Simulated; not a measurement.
# What other settings do to the phonons of KCl (model cell, started as layered BN type), part 2 of 2

Aim: a phonon run on KCl (model cell, started as layered BN type) at the usual settings, then tests of other inputs against it.

DFT PBEsol, scalar-relativistic, plane waves, PAW.

So far, highest optical mode at the zone centre (no LO-TO term) (cm⁻¹): step 2 (modes at Γ) 155; step 3 (response at finite wavevector) 155.

The structure was built from a prototype and need not be the compound's stable phase.

## Step 4: Test: a larger cell

The change under test: a larger cell. A larger cell should soften most modes. Against the base run the input also has its own field response in place of the typed tensors and a cap on SCF iterations.

Contents of input.yaml:

```yaml
crystal:
  lattice:
    - [5.6175903171, 0.0, 0.0]
    - [-2.8087951585, 4.8649759226, 0.0]
    - [0.0, 0.0, 6.5574523617]
  atoms:
    - { symbol: K, position: [0.3333333333, 0.6666666667, 0.25] }
    - { symbol: K, position: [0.6666666667, 0.3333333333, 0.75] }
    - { symbol: Cl, position: [0.6666666667, 0.3333333333, 0.25] }
    - { symbol: Cl, position: [0.3333333333, 0.6666666667, 0.75] }
kpoints:
  mp_grid: { grid: [6, 6, 4] }
hamiltonian:
  xc: pbesol
scf:
  occupations: { method: fixed }
  max_iter: 90
output:
  eigenvalues: true
phonons:
  method: dfpt
  dielectric: true
  rigid_motions: translations
  qmesh: [2, 2, 1]
  temperatures: { t_max: 1000, t_step: 50 }
  qpath:
    path:
      - [[0.0, 0.0, 0.0], [0.5, 0.0, 0.0], [0.33333333, 0.33333333, 0.0], [0.0, 0.0, 0.0], [0.0, 0.0, 0.5], [0.5, 0.0, 0.5], [0.33333333, 0.33333333, 0.5], [0.0, 0.0, 0.5]]
      - [[0.5, 0.0, 0.5], [0.5, 0.0, 0.0]]
      - [[0.33333333, 0.33333333, 0.5], [0.33333333, 0.33333333, 0.0]]
    npoints: 10
```

On the command line:

```console
> dft run input.yaml --threads 4 --pin off --max-ram 7168MiB --backend cpu --events-out ev --progress --plain --runs-dir out
```

Numbers of over 12 decimals in the logs are rounded to 6 here.

The program printed:

```text
[...]
Crystal: 4 atoms, lattice volume = 179.212 Å³
Basis set: ecut = 420 eV, 3549 PW (Γ), exchange–correlation on 80×80×96 points (8 copies of the dense FFT grid, shifted against one another)
Bands: 20, of which v1, the nominal top of the filled ones, is band 16 counted from 1 (15 counted from 0)
Symmetry: 24 space group operations
k-points: 47 of 144 (irreducible under 2 space group operations, time reversal used)
[...]
SCF iter   1: F=—  HF=-5161.109612 eV  |F-HF|=—  |Δ(HF+E_count)|=         —  Δρ=2.21e-3  dr2=1.04e-2  ethr=1.77e-3  ⟨swp⟩=5.1  Hψ=4174  notcnv=0  defer=84
[...]
SCF iter   8: F=-5161.106507 eV  HF=-5161.106507 eV  |F-HF|=9.09e-12  |Δ(HF+E_count)|=  4.00e-11  Δρ=6.59e-8  dr2=7.76e-12  ethr=1.00e-12  ⟨swp⟩=5.9  Hψ=4199  notcnv=0
SCF 1 converged in 8 iterations: F = -5161.106507 eV  dr2 = 7.76e-12
[...]
SCF converged after 8 iterations
Free energy (F): -5161.106507 eV
[...]
Internal energy: -5161.106507 eV  (E = F + TS)
E sigma→0 (E₀):  -5161.106507 eV
Fermi energy:    -1.224399 eV
[...]
--- Band table (eV; the first three rows and the last of 47) ---
  k-point 0: bands = [... 12 lower, -1.5528, -1.4112, -1.4112, -1.2244, 3.2762, 6.3269, 6.7756, 6.7756]
  k-point 1: bands = [... 12 lower, -1.5377, -1.4381, -1.4381, -1.4150, 3.6393, 5.5433, 7.0747, 7.0747]
  k-point 2: bands = [... 12 lower, -1.4937, -1.4937, -1.4937, -1.4937, 4.4830, 4.4830, 7.7951, 7.7951]
  k-point 46: bands = [... 12 lower, -1.5703, -1.4610, -1.3740, -1.3673, 5.0771, 5.7079, 5.9719, 6.8262]
[...]
ASR residual: 7.961e-5 → 0.000e0 eV/Å²; symmetrization residual: 2.034e-5 eV/Å²
  ASR residual per site (eV/Å²): 7.96e-5 7.96e-5 1.98e-5 1.98e-5
[...]
ε∞ (high-frequency dielectric tensor):
        1.903560     0.000000    -0.000000
        0.000000     1.903560     0.000000
       -0.000000     0.000000     1.993746
  ε⁰ (static dielectric tensor: ions relaxed, cell fixed):
        5.305656     0.000000    -0.000000
        0.000000     5.305656    -0.000000
       -0.000000    -0.000000     7.899730
  ε⁰ − ε∞ (ionic part):
        3.402096     0.000000    -0.000000
        0.000000     3.402096    -0.000000
       -0.000000    -0.000000     5.905984
[...]
Born effective charges Z* (e; rows j = field, columns β = displacement):
    site 0:
         1.04470    0.00000   -0.00000
         0.00000    1.04470   -0.00000
        -0.00000   -0.00000    1.17488
    site 1:
         1.04470    0.00000   -0.00000
         0.00000    1.04470   -0.00000
        -0.00000   -0.00000    1.17488
    site 2:
        -1.04470   -0.00000    0.00000
        -0.00000   -1.04470    0.00000
         0.00000    0.00000   -1.17488
    site 3:
        -1.04470   -0.00000    0.00000
        -0.00000   -1.04470    0.00000
         0.00000    0.00000   -1.17488
  Z* charge neutrality: 3.391e-5 e pre-enforcement
[...]
optical modes at Γ without the LO–TO term, one row a degenerate level:
      ω (cm⁻¹)  modes    IR ((D/Å)²/amu)
         65.37      2             0.0000
         82.06      1             0.0000
         83.08      1             3.4257
         88.66      2             0.0000
         97.34      2             5.4171
        103.37      1             0.0000
  optical modes at Γ + LO–TO along q̂ = [1.0000, 0.0000, 0.0000]:
      ω (cm⁻¹)  modes    IR ((D/Å)²/amu)
         65.37      2             0.0000
         82.06      1             0.0000
         83.08      1             3.4257
         88.66      2             0.0000
         97.34      1             2.7086
        103.37      1             0.0000
        162.51      1             2.7086
  optical modes at Γ + LO–TO along q̂ = [0.0000, 1.0000, 0.0000]:
      ω (cm⁻¹)  modes    IR ((D/Å)²/amu)
         65.37      2             0.0000
         82.06      1             0.0000
         83.08      1             3.4257
         88.66      2             0.0000
         97.34      1             2.7086
        103.37      1             0.0000
        162.51      1             2.7086
  optical modes at Γ + LO–TO along q̂ = [0.0000, 0.0000, 1.0000]:
      ω (cm⁻¹)  modes    IR ((D/Å)²/amu)
         65.37      2             0.0000
         82.06      1             0.0000
         88.66      2             0.0000
         97.34      2             5.4171
        103.37      1             0.0000
        165.38      1             3.4257
--- Phonons (arbitrary-q DFPT): 2 irreducible q on the 2×2×1 mesh ---
[...]
interpolated dispersion: 94 rows × 12 modes
[...]
```

Wall time 41 s (4 threads of Intel Xeon Platinum 8488C (Sapphire Rapids), shared host); peak memory 1.1 GiB; 2.5 min of CPU time.

The run finished. A setting was moved off its sound value on purpose, so it serves as a test and not as the result.

The fault put into the input: a cell 6 % too long on each side.

## Step 5: Test: no field response

The change under test: no field response. Without Born charges the interpolation lacks the dipole term.

input.yaml: that of step 4 with these lines changed.

```diff
@@ -2,5 +2,5 @@
   lattice:
-    - [5.6175903171, 0.0, 0.0]
-    - [-2.8087951585, 4.8649759226, 0.0]
-    - [0.0, 0.0, 6.5574523617]
+    - [5.2996135067, 0.0, 0.0]
+    - [-2.6498067533, 4.589599927, 0.0]
+    - [0.0, 0.0, 6.186275813]
   atoms:
@@ -16,3 +16,2 @@
   occupations: { method: fixed }
-  max_iter: 90
 output:
@@ -21,4 +20,2 @@
   method: dfpt
-  dielectric: true
-  rigid_motions: translations
   qmesh: [2, 2, 1]
```

The program printed:

```text
[...]
Crystal: 4 atoms, lattice volume = 150.469 Å³
Basis set: ecut = 420 eV, 2979 PW (Γ), exchange–correlation on 72×72×96 points (8 copies of the dense FFT grid, shifted against one another)
Bands: 20, of which v1, the nominal top of the filled ones, is band 16 counted from 1 (15 counted from 0)
Symmetry: 24 space group operations
k-points: 21 of 144
[...]
SCF iter   1: F=—  HF=-5161.284415 eV  |F-HF|=—  |Δ(HF+E_count)|=         —  Δρ=2.59e-3  dr2=1.21e-2  ethr=1.77e-3  ⟨swp⟩=4.9  Hψ=1822  notcnv=0  defer=37
[...]
SCF iter   9: F=-5161.279884 eV  HF=-5161.279884 eV  |F-HF|=9.09e-13  |Δ(HF+E_count)|=  5.64e-11  Δρ=1.16e-8  dr2=2.87e-13  ethr=1.00e-12  ⟨swp⟩=8.9  Hψ=2570  notcnv=0
SCF 1 converged in 9 iterations: F = -5161.279884 eV  dr2 = 2.87e-13
[...]
SCF converged after 9 iterations
Free energy (F): -5161.279884 eV
[...]
Internal energy: -5161.279884 eV  (E = F + TS)
E sigma→0 (E₀):  -5161.279884 eV
Fermi energy:    -0.373944 eV
[...]
--- Band table (eV; the first three rows and the last of 21) ---
  k-point 0: bands = [... 12 lower, -0.8293, -0.6761, -0.6761, -0.3739, 4.4323, 7.7171, 7.7171, 7.7634]
  k-point 1: bands = [... 12 lower, -0.8168, -0.7094, -0.7094, -0.6513, 4.8339, 6.8923, 8.0991, 8.0991]
  k-point 2: bands = [... 12 lower, -0.7734, -0.7734, -0.7734, -0.7734, 5.7395, 5.7395, 9.0578, 9.0578]
  k-point 20: bands = [... 12 lower, -0.7446, -0.7446, -0.6379, -0.6379, 6.4792, 6.4792, 8.3010, 8.3010]
[...]
ASR residual: 5.330e-6 → 0.000e0 eV/Å²; symmetrization residual: 1.911e-6 eV/Å²
  ASR residual per site (eV/Å²): 5.21e-6 5.21e-6 5.33e-6 5.33e-6
[...]
--- Phonons (arbitrary-q DFPT): 2 irreducible q on the 2×2×1 mesh ---
[...]
interpolated dispersion: 93 rows × 12 modes
[...]
```

Run time: 21 s. Hardware: 4 threads; peak memory 0.8 GiB; 76 s of CPU time.

Frequencies (cm⁻¹) solved at each irreducible wavevector; negative means imaginary. Frequencies by wavevector, by row:

| q in reciprocal lattice units | star | mode 1 | mode 2 | mode 3 | mode 4 | mode 10 | mode 11 | mode 12 |
| --- | --- | --- | --- | --- | --- | --- | --- | --- |
| 0 0 0 | 1 | 0 | 0 | 0 | 59.5 | 146.4 | 146.4 | 154.9 |
| 0 -0.5 0 | 3 | 19.1 | 53.4 | 75.1 | 75.5 | 145.5 | 149 | 152 |

Without the LO-TO term. Patterns of degenerate modes are one choice out of their space. The modes at Γ (shares of kinetic energy by element, %):

| mode | frequency (cm⁻¹) | symmetry | K % | Cl % |
| --- | --- | --- | --- | --- |
| 1 | 0.0 | acoustic | 52 | 48 |
| 2 | 0.0 | acoustic | 52 | 48 |
| 3 | 0.0 | acoustic | 52 | 48 |
| 4 | 59.5 | E2g | 52 | 48 |
| 5 | 59.5 | E2g | 52 | 48 |
| 6 | 97.9 | B1g | 54 | 46 |
| 7 | 145.3 | E2g | 48 | 52 |
| 8 | 145.3 | E2g | 48 | 52 |
| 9 | 146.0 | A2u | 48 | 52 |
| 10 | 146.4 | E1u | 48 | 52 |
| 11 | 146.4 | E1u | 48 | 52 |
| 12 | 154.9 | B1g | 46 | 54 |

With no field response the modes on the same q mesh, paired by rank, move by less than 0.1 cm⁻¹.

## Step 6: Test: first element's mass doubled

The change under test: first element's mass doubled. Force constants stay, and frequencies scale with the masses. Against the base run the input also has no typed dielectric and Born tensors.

input.yaml: that of step 5 with these lines changed.

```diff
@@ -28 +28,2 @@
     npoints: 10
+  masses: [{ species: K, mass: 78.197 }]
```

The program printed:

```text
[...]
Crystal: 4 atoms, lattice volume = 150.469 Å³
Basis set: ecut = 420 eV, 2979 PW (Γ), exchange–correlation on 72×72×96 points (8 copies of the dense FFT grid, shifted against one another)
Bands: 20, of which v1, the nominal top of the filled ones, is band 16 counted from 1 (15 counted from 0)
Symmetry: 24 space group operations
k-points: 21 of 144
[...]
SCF iter   1: F=—  HF=-5161.284415 eV  |F-HF|=—  |Δ(HF+E_count)|=         —  Δρ=2.59e-3  dr2=1.21e-2  ethr=1.77e-3  ⟨swp⟩=4.9  Hψ=1822  notcnv=0  defer=37
[...]
SCF iter   9: F=-5161.279884 eV  HF=-5161.279884 eV  |F-HF|=9.09e-13  |Δ(HF+E_count)|=  5.64e-11  Δρ=1.16e-8  dr2=2.87e-13  ethr=1.00e-12  ⟨swp⟩=8.9  Hψ=2570  notcnv=0
SCF 1 converged in 9 iterations: F = -5161.279884 eV  dr2 = 2.87e-13
[...]
SCF converged after 9 iterations
Free energy (F): -5161.279884 eV
[...]
Internal energy: -5161.279884 eV  (E = F + TS)
E sigma→0 (E₀):  -5161.279884 eV
Fermi energy:    -0.373944 eV
[...]
--- Band table (eV; the first three rows and the last of 21) ---
  k-point 0: bands = [... 12 lower, -0.8293, -0.6761, -0.6761, -0.3739, 4.4323, 7.7171, 7.7171, 7.7634]
  k-point 1: bands = [... 12 lower, -0.8168, -0.7094, -0.7094, -0.6513, 4.8339, 6.8923, 8.0991, 8.0991]
  k-point 2: bands = [... 12 lower, -0.7734, -0.7734, -0.7734, -0.7734, 5.7395, 5.7395, 9.0578, 9.0578]
  k-point 20: bands = [... 12 lower, -0.7446, -0.7446, -0.6379, -0.6379, 6.4792, 6.4792, 8.3010, 8.3010]
[...]
ASR residual: 5.330e-6 → 0.000e0 eV/Å²; symmetrization residual: 1.911e-6 eV/Å²
  ASR residual per site (eV/Å²): 5.21e-6 5.21e-6 5.33e-6 5.33e-6
[...]
--- Phonons (arbitrary-q DFPT): 2 irreducible q on the 2×2×1 mesh ---
[...]
interpolated dispersion: 93 rows × 12 modes
[...]
```

Elapsed: 20 s, on 4 threads; peak memory 0.81 GiB.

Numbers from this step:

| Quantity | Value |
| --- | --- |
| highest optical mode at the zone centre (no LO-TO term) | 139.9 cm⁻¹ |
| lowest optical zone-centre mode | 47.71 cm⁻¹ |
| lowest mode on the q mesh (acoustic modes at Γ apart) | 15.45 cm⁻¹ |
| highest frequency at a solved wavevector (no LO-TO term at Γ) | 139.9 cm⁻¹ |

Frequencies (cm⁻¹) solved at each irreducible wavevector; negative means imaginary. Frequencies by wavevector, by row:

| q in reciprocal lattice units | star | mode 1 | mode 2 | mode 3 | mode 4 | mode 10 | mode 11 | mode 12 |
| --- | --- | --- | --- | --- | --- | --- | --- | --- |
| 0 0 0 | 1 | 0 | 0 | 0 | 47.7 | 128 | 128 | 139.9 |
| 0 -0.5 0 | 3 | 15.4 | 42.9 | 59.8 | 60.1 | 132.1 | 135.1 | 137.1 |

With first element's mass doubled the modes on the same q mesh, paired by rank, move by up to 32.5 cm⁻¹.

## Step 7: Outcome

```json
{
  "highest optical mode at the zone centre (no LO-TO term), base": "155 cm⁻¹",
  "lowest optical zone-centre mode, base": "59.5 cm⁻¹",
  "highest optical mode at the zone centre (no LO-TO term), no field response": "155 cm⁻¹",
  "lowest optical zone-centre mode, no field response": "59.5 cm⁻¹",
  "highest optical mode at the zone centre (no LO-TO term), first element's mass doubled": "140 cm⁻¹",
  "lowest optical zone-centre mode, first element's mass doubled": "47.7 cm⁻¹"
}
```

In words: Of the tests that ran, the largest move (62.2 cm⁻¹) comes with a larger cell. With a larger cell the modes on the same q mesh, paired by rank, move by up to 62.2 cm⁻¹, and the result is not to be trusted. With no field response the modes on the same q mesh, paired by rank, move by less than 0.1 cm⁻¹. With first element's mass doubled the modes on the same q mesh, paired by rank, move by up to 32.5 cm⁻¹. The q mesh is too sparse to interpolate, so only the solved wavevectors are given. The program warns that the interpolation holds no quadrupole term, so branches close to Γ can be off in this crystal. The starting cell was built on a prototype and not taken from a measurement, so the phase need not exist. These are harmonic frequencies at zero temperature: anharmonic shifts, linewidths and thermal expansion are left out.

[Logs are printed without paths, hosts, clocks, repeated set-up lines and the standing remarks that a program may print on its own settings, such as how far it seeks lower states.]

[Hosts, paths, dates, database ids (printed as entryN), source tags and the programs' standing remarks are cut or masked in the printed files.]
